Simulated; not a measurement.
# ScCl3 bilayer (AA) in a perpendicular field, part 3 of 4

Wanted: the out-of-plane response of the ScCl3 bilayer (AA). A positive field points along +c.

Plane-wave DFT, PBE-D3(BJ), built-in PAW.

So far. Step 7 (Atoms held, field 0.25 V/Å): The dipole is 0.384 e·Å, and the gap 3.331 eV. Step 8 (Single point, field -0.25 V/Å): The dipole is -0.384 e·Å, and the gap 3.331 eV.

## Step 9: Response, atoms held

This step: plane-wave DFT, PBE-D3(BJ), built-in PAW; response to a field along the normal, atoms held.

The dipoles give the slope, and the difference of two potentials shows where the field is screened.

This step gave:

| Quantity | Value |
| --- | --- |
| equivalent conductor thickness p/(ε₀AE) | 7.946 Å |
| distance between the outer atoms | 8.816 Å |

Table of dipole of the cell by applied field:

| applied field (V/Å) | dipole of the cell (e·Å) |
| --- | --- |
| -0.250 | -0.384 |
| -0.030 | -0.0461 |
| 0.000 | 0 |
| 0.030 | 0.0461 |
| 0.150 | 0.230 |
| 0.250 | 0.384 |

Local field over the applied field, running mean. From the potentials at -0.03 and 0.03 V/Å; running mean over 2.5 Å. Table of local field over applied field by z:

z (Å), local field over applied field and a bar from the least value:
```
      4.5      1.000 ##############################
      5.0      0.999 ##############################
      5.5      0.996 ##############################
      6.0      0.986 #############################
      6.5      0.956 ############################
      7.0      0.880 ##########################
      7.5      0.746 #####################
      8.0      0.581 ##############
      8.5      0.419 ########
      9.0      0.296 ####
      9.5      0.226 #
     10.0      0.201 
     10.5      0.195 
     11.0      0.206 
     11.5      0.242 ##
     12.0      0.321 #####
     12.5      0.430 #########
     13.0      0.519 ############
     13.5      0.542 #############
     14.0      0.493 ###########
     14.5      0.389 #######
     15.0      0.287 ###
     15.5      0.224 #
     16.0      0.200 
     16.5      0.195 
     17.0      0.207 
     17.5      0.245 ##
     18.0      0.335 #####
     18.5      0.476 ##########
     19.0      0.643 #################
     19.5      0.801 #######################
     20.0      0.915 ###########################
     20.5      0.971 #############################
     21.0      0.991 ##############################
     21.5      0.998 ##############################
     22.0      0.999 ##############################
     22.5      1.000 ##############################
```

The induced electron density oscillates, so the rows of the table below give means over windows of 2.83 Å about each position, cut where the curve ends. Its maxima inside the range that stand out by 2 % of the span (Å: e/Å³ per V/Å): 8.2: 0.00369, 11.0: 0.00134, 14.2: 0.00339, 17.0: 0.00139. Its minima: 9.8: -0.00139, 12.7: -0.00339, 15.8: -0.00134, 18.6: -0.00369.

Electrons, planar mean, per unit field. Induced electron density against z; means over each step:

| z (Å) | induced electron density (e/Å³ per V/Å) |
| --- | --- |
| 5.44 | 6.3e-5 |
| 8.27 | 0.00157 |
| 11.10 | -4.8e-4 |
| 13.93 | 5.5e-4 |
| 16.76 | -2.4e-4 |
| 19.59 | -0.00146 |
| 22.42 | -6.7e-6 |

The smaller of the gaps on the path and on the k-mesh, counted as 0 under 0.03 eV; in a wide-gap layer a fall can come from a state in the tilted vacuum. Gap against applied field:

| applied field (V/Å) | gap (eV) |
| --- | --- |
| -0.250 | 3.33 |
| -0.030 | 3.76 |
| 0.000 | 3.78 |
| 0.030 | 3.76 |
| 0.150 | 3.53 |
| 0.250 | 3.33 |

By hand: between -0.03 and 0.03 V/Å the dipole changes by 0.09213 e·Å, a slope of 1.536 e·Å²/V. A perfect conductor of thickness t has p = ε₀AEt, so t = 180.95 × 1.536 / 34.967 = 7.95 Å (e/ε₀ = 180.95 V·Å, A in Å²).

The induced dipole is that of a conductor 7.95 Å thick.

## Step 10: Relaxing in the field, field 0.1 V/Å

This step: plane-wave DFT, PBE-D3(BJ), built-in PAW.

Now the atoms may follow the field. A weak field makes forces of meV/Å to tens of meV/Å, so the force tolerance is set well below the usual one.

The input, input.yaml:

```yaml
crystal:
  lattice:
    - [6.3542857664, 0.0, 0.0]
    - [-3.1771428832, 5.5029728966, 0.0]
    - [0.0, 0.0, 26.8163007513]
  atoms:
    - { symbol: Cl, position: [0.6415935208, 0.0, 0.335616761] }
    - { symbol: Cl, position: [0.0, 0.6415935208, 0.335616761] }
    - { symbol: Cl, position: [0.3584064792, 0.3584064792, 0.335616761] }
    - { symbol: Sc, position: [0.3333333333, 0.6666666667, 0.3887848629] }
    - { symbol: Sc, position: [0.6666666667, 0.3333333333, 0.3887848629] }
    - { symbol: Cl, position: [0.3549019023, 0.0, 0.4414342315] }
    - { symbol: Cl, position: [0.0, 0.3549019023, 0.4414342315] }
    - { symbol: Cl, position: [0.6450980977, 0.6450980977, 0.4414342315] }
    - { symbol: Cl, position: [0.6450980977, 0.0, 0.5585657685] }
    - { symbol: Cl, position: [0.0, 0.6450980977, 0.5585657685] }
    - { symbol: Cl, position: [0.3549019023, 0.3549019023, 0.5585657685] }
    - { symbol: Sc, position: [0.3333333333, 0.6666666667, 0.6112151371] }
    - { symbol: Sc, position: [0.6666666667, 0.3333333333, 0.6112151371] }
    - { symbol: Cl, position: [0.3584064792, 0.0, 0.664383239] }
    - { symbol: Cl, position: [0.0, 0.3584064792, 0.664383239] }
    - { symbol: Cl, position: [0.6415935208, 0.6415935208, 0.664383239] }
kpoints:
  mp_grid: { grid: [6, 6, 1] }
hamiltonian:
  xc: pbe
  dispersion: d3bj
scf:
  occupations: { method: fermi_dirac, width: 0.02585 }
  convergence: { dr2_threshold: 1.0e-10 }
efield:
  axis: 3
  dipole_correction: true
  ramp_position: 0.9523
  ramp_width: 0.0955
  amplitude: 0.1
relax:
  f_tol: 0.001
  max_steps: 60
output:
  write_potential: true
  write_density: true
  volumetric_format: npy
```

Launch:

```console
> dft run input.yaml --threads 4 --pin off --max-ram 12288MiB --backend cpu --events-out ev --progress --plain --runs-dir out
```

Numbers of over 12 decimals in the logs are rounded to 6 here.

What it wrote:

```text
[...]
Crystal: 16 atoms, lattice volume = 937.698 Å³
Basis set: ecut = 420 eV, 18377 PW (Γ), exchange–correlation on 90×90×360 points (8 copies of the dense FFT grid, shifted against one another)
Bands: 80, of which v1, the nominal top of the filled ones, is band 64 counted from 1 (63 counted from 0)
Symmetry: 6 space group operations
k-points: 7 of 36 (time reversal used)
[...]
SCF iter   1: F=—  HF=-21536.647641 eV  |F-HF|=—  |Δ(HF+E_count)|=         —  Δρ=2.50e-2  dr2=8.84e0  ethr=3.10e-3  p=0.205 e·Å  D=3.95e-2 V/Å  ΔV_dip=-1.06 eV  dr2_dipole=2.66e-3  V_vac-E_F(+/−)=7.43/6.13 eV  ⟨swp⟩=6.7  Hψ=2301  notcnv=0
[...]
SCF iter  12: F=-21534.169713 eV  HF=-21534.169713 eV  |F-HF|=1.46e-10  |Δ(HF+E_count)|=  9.06e-10  Δρ=5.94e-8  dr2=4.77e-11  ethr=1.00e-12  p=0.154 e·Å  D=2.96e-2 V/Å  ΔV_dip=-0.79 eV  dr2_dipole=1.34e-12  V_vac-E_F(+/−)=6.98/5.41 eV  ⟨swp⟩=7.0  Hψ=2753  notcnv=0
SCF 1 converged in 12 iterations: F = -21534.169713 eV  dr2 = 4.77e-11
[...]
relax step   1: F+E_penalty+E_count = -21534.16971348 eV  Δ(F+E_penalty+E_count) = +0.000e0 eV  max|allowed force component| = 7.589e-2 eV/Å  Δτ_max = 0.0000 Å  (12 SCF iters, accepted)
[...]
SCF iter   9: F=-21534.170439 eV  HF=-21534.170439 eV  |F-HF|=0.00e0  |Δ(HF+E_count)|=  3.64e-12  Δρ=3.44e-8  dr2=2.13e-11  ethr=1.00e-12  p=0.170 e·Å  D=3.28e-2 V/Å  ΔV_dip=-0.88 eV  dr2_dipole=6.59e-13  V_vac-E_F(+/−)=6.94/5.46 eV  ⟨swp⟩=6.0  Hψ=2565  notcnv=0
SCF 2 converged in 9 iterations: F = -21534.170439 eV  dr2 = 2.13e-11
relax step   2: F+E_penalty+E_count = -21534.17043876 eV  Δ(F+E_penalty+E_count) = -7.253e-4 eV  max|allowed force component| = 9.857e-3 eV/Å  Δτ_max = 0.0080 Å  (9 SCF iters, accepted)
SCF iter   1: F=—  HF=-21534.170781 eV  |F-HF|=—  |Δ(HF+E_count)|=         —  Δρ=1.46e-4  dr2=1.74e-4  ethr=6.02e-6  p=0.170 e·Å  D=3.28e-2 V/Å  ΔV_dip=-0.88 eV  dr2_dipole=3.56e-6  V_vac-E_F(+/−)=6.94/5.46 eV  ⟨swp⟩=2.0  Hψ=1003  notcnv=0  defer=65
[...]
SCF iter   8: F=-21534.170452 eV  HF=-21534.170452 eV  |F-HF|=1.09e-11  |Δ(HF+E_count)|=  2.04e-10  Δρ=2.96e-8  dr2=8.76e-12  ethr=1.00e-12  p=0.169 e·Å  D=3.25e-2 V/Å  ΔV_dip=-0.87 eV  dr2_dipole=1.48e-15  V_vac-E_F(+/−)=6.94/5.45 eV  ⟨swp⟩=6.1  Hψ=2613  notcnv=0
SCF 3 converged in 8 iterations: F = -21534.170452 eV  dr2 = 8.76e-12
relax step   3: F+E_penalty+E_count = -21534.17045186 eV  Δ(F+E_penalty+E_count) = -1.310e-5 eV  max|allowed force component| = 2.577e-3 eV/Å  Δτ_max = 0.0042 Å  (8 SCF iters, accepted)
SCF iter   1: F=—  HF=-21534.170780 eV  |F-HF|=—  |Δ(HF+E_count)|=         —  Δρ=7.21e-5  dr2=4.13e-5  ethr=3.32e-7  p=0.169 e·Å  D=3.25e-2 V/Å  ΔV_dip=-0.87 eV  dr2_dipole=3.77e-7  V_vac-E_F(+/−)=6.94/5.45 eV  ⟨swp⟩=2.0  Hψ=1048  notcnv=0  defer=65
[...]
SCF iter   7: F=-21534.170460 eV  HF=-21534.170460 eV  |F-HF|=1.16e-10  |Δ(HF+E_count)|=  4.00e-11  Δρ=5.93e-8  dr2=2.48e-11  ethr=1.00e-12  p=0.168 e·Å  D=3.24e-2 V/Å  ΔV_dip=-0.87 eV  dr2_dipole=2.39e-14  V_vac-E_F(+/−)=6.94/5.45 eV  ⟨swp⟩=5.0  Hψ=2946  notcnv=0
SCF 4 converged in 7 iterations: F = -21534.170460 eV  dr2 = 2.48e-11
relax step   4: F+E_penalty+E_count = -21534.17045975 eV  Δ(F+E_penalty+E_count) = -7.889e-6 eV  max|allowed force component| = 8.077e-4 eV/Å  Δτ_max = 0.0021 Å  (7 SCF iters, accepted)
[...]
the band table was solved once a step of the walk had ended and its energy, with any forces and stress, was formed, with the checks that follow a solve (2898 applications of the Hamiltonian). They found nothing against the state; the energy, forces and stress were not computed again (output.eigenvalues in the input reference)
[...]
SCF converged after 7 iterations
Free energy (F): -21534.170460 eV
[...]
Internal energy: -21534.170460 eV  (E = F + TS)
E sigma→0 (E₀):  -21534.170460 eV
Fermi energy:    -1.870726 eV
Dipole field:    D = 0.032446 V/Å  (p = 0.168139 e·Å, saw-weighted, corrected)
Work function:   not extracted (applied field tilts the vacuum); planar V_es + V_field profile in the machine report
[...]
--- Forces (eV/Å), atoms counted from 1 ---
  atom   1  Cl    -0.00009443    -0.00000000    -0.00030159
  atom   2  Cl     0.00004722    -0.00008178    -0.00030159
  atom   3  Cl     0.00004722     0.00008178    -0.00030159
  atom   4  Sc     0.00000000     0.00000000     0.00080777
  atom   5  Sc    -0.00000000    -0.00000000     0.00080777
  atom   6  Cl    -0.00024259     0.00000000    -0.00018317
  atom   7  Cl     0.00012129    -0.00021009    -0.00018317
  atom   8  Cl     0.00012129     0.00021009    -0.00018317
  atom   9  Cl     0.00000687    -0.00000000    -0.00031229
  atom  10  Cl    -0.00000344     0.00000595    -0.00031229
  atom  11  Cl    -0.00000344    -0.00000595    -0.00031229
  atom  12  Sc     0.00000000     0.00000000     0.00072960
  atom  13  Sc    -0.00000000    -0.00000000     0.00072960
  atom  14  Cl    -0.00015722     0.00000000    -0.00022765
  atom  15  Cl     0.00007861    -0.00013615    -0.00022765
  atom  16  Cl     0.00007861     0.00013615    -0.00022765
  max |Σ_I F_I| component: 6.51e-7 eV/Å
--- Band table (eV; the first three rows and the last of 7) ---
  k-point 0: bands = [... 60 lower, -3.8286, -3.8286, -3.7188, -3.7188, 0.2974, 0.2974, 0.3345, 0.3784, ... 12 higher]
  k-point 1: bands = [... 60 lower, -3.8988, -3.8467, -3.7842, -3.7552, 0.1854, 0.2486, 0.3100, 0.3506, ... 12 higher]
  k-point 2: bands = [... 60 lower, -3.9438, -3.8768, -3.7714, -3.7468, 0.0552, 0.0987, 0.2190, 0.2661, ... 12 higher]
  k-point 6: bands = [... 60 lower, -4.0359, -3.9383, -3.8196, -3.8196, -0.0161, -0.0161, 0.1499, 0.1499, ... 12 higher]
--- Relaxed structure (4 steps of the walk, 4 accepted, 0 SCFs on fresh bases) ---
  F+E_penalty+E_count = -21534.17045975 eV   max|allowed force component| = 8.077e-4 eV/Å
  atoms:
    - { symbol: Cl, position: [0.641274, 0, 0.335498] }
    - { symbol: Cl, position: [5.551115123125783e-17, 0.641274, 0.335498] }
    - { symbol: Cl, position: [0.358726, 0.358726, 0.335498] }
    - { symbol: Sc, position: [0.333333, 0.666667, 0.388879] }
    - { symbol: Sc, position: [0.666667, 0.333333, 0.388879] }
    - { symbol: Cl, position: [0.354518, 0, 0.441315] }
    - { symbol: Cl, position: [2.7755575615628914e-17, 0.354518, 0.441315] }
    - { symbol: Cl, position: [0.645482, 0.645482, 0.441315] }
    - { symbol: Cl, position: [0.644894, 0, 0.558581] }
    - { symbol: Cl, position: [0.0, 0.644894, 0.558581] }
    - { symbol: Cl, position: [0.355106, 0.355106, 0.558581] }
    - { symbol: Sc, position: [0.333333, 0.666667, 0.611430] }
    - { symbol: Sc, position: [0.666667, 0.333333, 0.611430] }
    - { symbol: Cl, position: [0.358128, 0, 0.664400] }
    - { symbol: Cl, position: [2.7755575615628914e-17, 0.358128, 0.664400] }
    - { symbol: Cl, position: [0.641872, 0.641872, 0.664400] }
```

Elapsed: 39 s, on 4 threads of Intel Xeon Platinum 8375C at 2.90GHz (Ice Lake), shared host; peak memory 1.9 GiB.

The steps of the relaxation:

| step | energy less that of the first step (eV) | largest force component (eV/Å) |
| --- | --- | --- |
| 1 | 0.0000 | 0.0759 |
| 2 | -0.0007 | 0.0099 |
| 3 | -0.0007 | 0.0026 |
| 4 | -0.0007 | 0.0008 |

Forces are held to the 6 operations that the run works with; a distortion that breaks them can't arise in this run.

Final coordinates:

```xyz
16
Lattice="6.3543 0.0000 0.0000 -3.1771 5.5030 0.0000 0.0000 0.0000 26.8163" Properties=species:S:1:pos:R:3
Cl    4.0748    0.0000    8.9968
Cl   -2.0374    3.5289    8.9968
Cl    1.1397    1.9741    8.9968
Sc    0.0000    3.6686   10.4283
Sc    3.1771    1.8343   10.4283
Cl    2.2527    0.0000   11.8344
Cl   -1.1264    1.9509   11.8344
Cl    2.0508    3.5521   11.8344
Cl    4.0978    0.0000   14.9791
Cl   -2.0489    3.5488   14.9791
Cl    1.1282    1.9541   14.9791
Sc    0.0000    3.6686   16.3963
Sc    3.1771    1.8343   16.3963
Cl    2.2757    0.0000   17.8168
Cl   -1.1378    1.9708   17.8168
Cl    2.0393    3.5322   17.8168
```

Numbers from this step:

* gap on the k-mesh: 3.668 eV
* dipole along the normal: 0.1681 e·Å

The relaxation took 4 steps and lowered the energy by 7.5e-4 eV; the largest force on the free atoms ends at 8.1e-4 eV/Å.

The dipole is 0.168 e·Å, and the gap on the mesh 3.668 eV.

## Step 11: Relaxing in the field, field -0.1 V/Å

The opposite sign, again from the field-free geometry; the difference of the two cancels what relaxes without a field.

Changes to input.yaml since step 10:

```diff
@@ -35,3 +35,3 @@
   ramp_width: 0.0955
-  amplitude: 0.1
+  amplitude: -0.1
 relax:
```

What it wrote:

```text
[...]
Crystal: 16 atoms, lattice volume = 937.698 Å³
Basis set: ecut = 420 eV, 18377 PW (Γ), exchange–correlation on 90×90×360 points (8 copies of the dense FFT grid, shifted against one another)
Bands: 80, of which v1, the nominal top of the filled ones, is band 64 counted from 1 (63 counted from 0)
Symmetry: 6 space group operations
k-points: 7 of 36 (time reversal used)
[...]
- { symbol: Cl, position: [0.645482, 0, 0.558685] }
    - { symbol: Cl, position: [-5.551115123125783e-17, 0.645482, 0.558685] }
    - { symbol: Cl, position: [0.354518, 0.354518, 0.558685] }
    - { symbol: Sc, position: [0.333333, 0.666667, 0.611121] }
    - { symbol: Sc, position: [0.666667, 0.333333, 0.611121] }
    - { symbol: Cl, position: [0.358726, 0, 0.664502] }
    - { symbol: Cl, position: [0.0, 0.358726, 0.664502] }
    - { symbol: Cl, position: [0.641274, 0.641274, 0.664502] }
[key lines of the parts left out:]
SCF converged after 7 iterations
Free energy (F): -21534.170460 eV
Fermi energy:    -1.870545 eV
Dipole field:    D = -0.032446 V/Å  (p = -0.168139 e·Å, saw-weighted, corrected)
```

Elapsed: 37 s, on 4 threads; peak memory 1.9 GiB; 2.4 min of CPU time.

Relaxation path:

| step | energy less that of the first step (eV) | largest force component (eV/Å) |
| --- | --- | --- |
| 1 | 0.0000 | 0.0759 |
| 2 | -0.0007 | 0.0099 |
| 3 | -0.0007 | 0.0026 |
| 4 | -0.0007 | 0.0008 |

Forces are held to the 6 operations that the run works with; a distortion that breaks them can't arise in this run.

Final coordinates:

```xyz
16
Lattice="6.3543 0.0000 0.0000 -3.1771 5.5030 0.0000 0.0000 0.0000 26.8163" Properties=species:S:1:pos:R:3
Cl    4.0786    0.0000    8.9995
Cl   -2.0393    3.5322    8.9995
Cl    1.1378    1.9708    8.9995
Sc    0.0000    3.6686   10.4200
Sc    3.1771    1.8343   10.4200
Cl    2.2564    0.0000   11.8372
Cl   -1.1282    1.9541   11.8372
Cl    2.0489    3.5488   11.8372
Cl    4.1016    0.0000   14.9819
Cl   -2.0508    3.5521   14.9819
Cl    1.1264    1.9509   14.9819
Sc    0.0000    3.6686   16.3880
Sc    3.1771    1.8343   16.3880
Cl    2.2794    0.0000   17.8195
Cl   -1.1397    1.9741   17.8195
Cl    2.0374    3.5289   17.8195
```

This step gave:

| Item | Value |
| --- | --- |
| dipole along the normal | -0.1681 e·Å |

The relaxation took 4 steps and lowered the energy by 7.5e-4 eV; the largest force on the free atoms ends at 8.1e-4 eV/Å.

The dipole is -0.168 e·Å, and the gap on the mesh 3.668 eV.

## Step 12: Response, atoms relaxed

This step: plane-wave DFT, PBE-D3(BJ), built-in PAW; response to a field along the normal, atoms relaxed.

The same analysis on the two relaxed runs holds the ionic part too; their mesh is coarser, so small differences from the held value can come from that.

Numbers from this step:

```yaml
equivalent_conductor_thickness_p_eps_0ae: 8.701 Å
distance_between_the_outer_atoms: 8.820 Å
```

Table of dipole of the cell by applied field:

| applied field (V/Å) | dipole of the cell (e·Å) |
| --- | --- |
| -0.1000 | -0.168 |
| 0.1000 | 0.168 |

Local field over the applied field, running mean. From the potentials at -0.1 and 0.1 V/Å; running mean over 2.5 Å. Local field over applied field against z:

| z (Å) | local field over applied field |
| --- | --- |
| 4.5 | 1.000 |
| 5.0 | 0.999 |
| 5.5 | 0.996 |
| 6.0 | 0.985 |
| 6.5 | 0.947 |
| 7.0 | 0.828 |
| 7.5 | 0.725 |
| 8.0 | 0.678 |
| 8.5 | 0.591 |
| 9.0 | 0.334 |
| 9.5 | 0.0211 |
| 10.0 | -0.0993 |
| 10.5 | -0.111 |
| 11.0 | -0.0658 |
| 11.5 | 0.0902 |
| 12.0 | 0.428 |
| 12.5 | 0.592 |
| 13.0 | 0.525 |
| 13.5 | 0.479 |
| 14.0 | 0.570 |
| 14.5 | 0.558 |
| 15.0 | 0.309 |
| 15.5 | 0.0112 |
| 16.0 | -0.0963 |
| 16.5 | -0.113 |
| 17.0 | -0.0667 |
| 17.5 | 0.109 |
| 18.0 | 0.453 |
| 18.5 | 0.639 |
| 19.0 | 0.694 |
| 19.5 | 0.749 |
| 20.0 | 0.886 |
| 20.5 | 0.966 |
| 21.0 | 0.991 |
| 21.5 | 0.997 |
| 22.0 | 0.999 |
| 22.5 | 1.000 |

Electrons, planar mean, per unit field. Table of induced electron density by z:

| z (Å) | induced electron density (e/Å³ per V/Å) |
| --- | --- |
| 5.0 | 3.7e-6 |
| 5.5 | 1.4e-5 |
| 6.0 | 5.6e-5 |
| 6.5 | 2.0e-4 |
| 7.0 | 6.9e-4 |
| 7.5 | 0.00231 |
| 8.0 | 0.00678 |
| 8.5 | 0.00865 |
| 9.0 | 5.2e-5 |
| 9.5 | -0.0138 |
| 10.0 | -0.0385 |
| 10.5 | 0.00857 |
| 11.0 | 0.0360 |
| 11.5 | 0.00651 |
| 12.0 | -0.00126 |
| 12.5 | -0.0102 |
| 13.0 | -0.00414 |
| 13.5 | 8.4e-4 |
| 14.0 | 0.00658 |
| 14.5 | 0.00820 |
| 15.0 | -3.2e-5 |
| 15.5 | -0.0154 |
| 16.0 | -0.0370 |
| 16.5 | 0.0119 |
| 17.0 | 0.0344 |
| 17.5 | 0.00569 |
| 18.0 | -0.00136 |
| 18.5 | -0.0101 |
| 19.0 | -0.00470 |
| 19.5 | -0.00149 |
| 20.0 | -4.5e-4 |
| 20.5 | -1.3e-4 |
| 21.0 | -3.4e-5 |
| 21.5 | -8.8e-6 |
| 22.0 | -2.2e-6 |

The induced dipole is that of a conductor 8.70 Å thick.

(Continued in part 4 of 4.)

[Logs are printed without paths, hosts, clocks, repeated set-up lines and the standing remarks that a program may print on its own settings, such as how far it seeks lower states.]

[Hosts, paths, dates, database ids (printed as entryN), source tags and the programs' standing remarks are cut or masked in the printed files.]

[Maps of the electrostatic potential energy from the program leave out the sawtooth potential of an applied field or a dipole correction, so their vacuum need not be flat; planar profiles and work functions include it.]
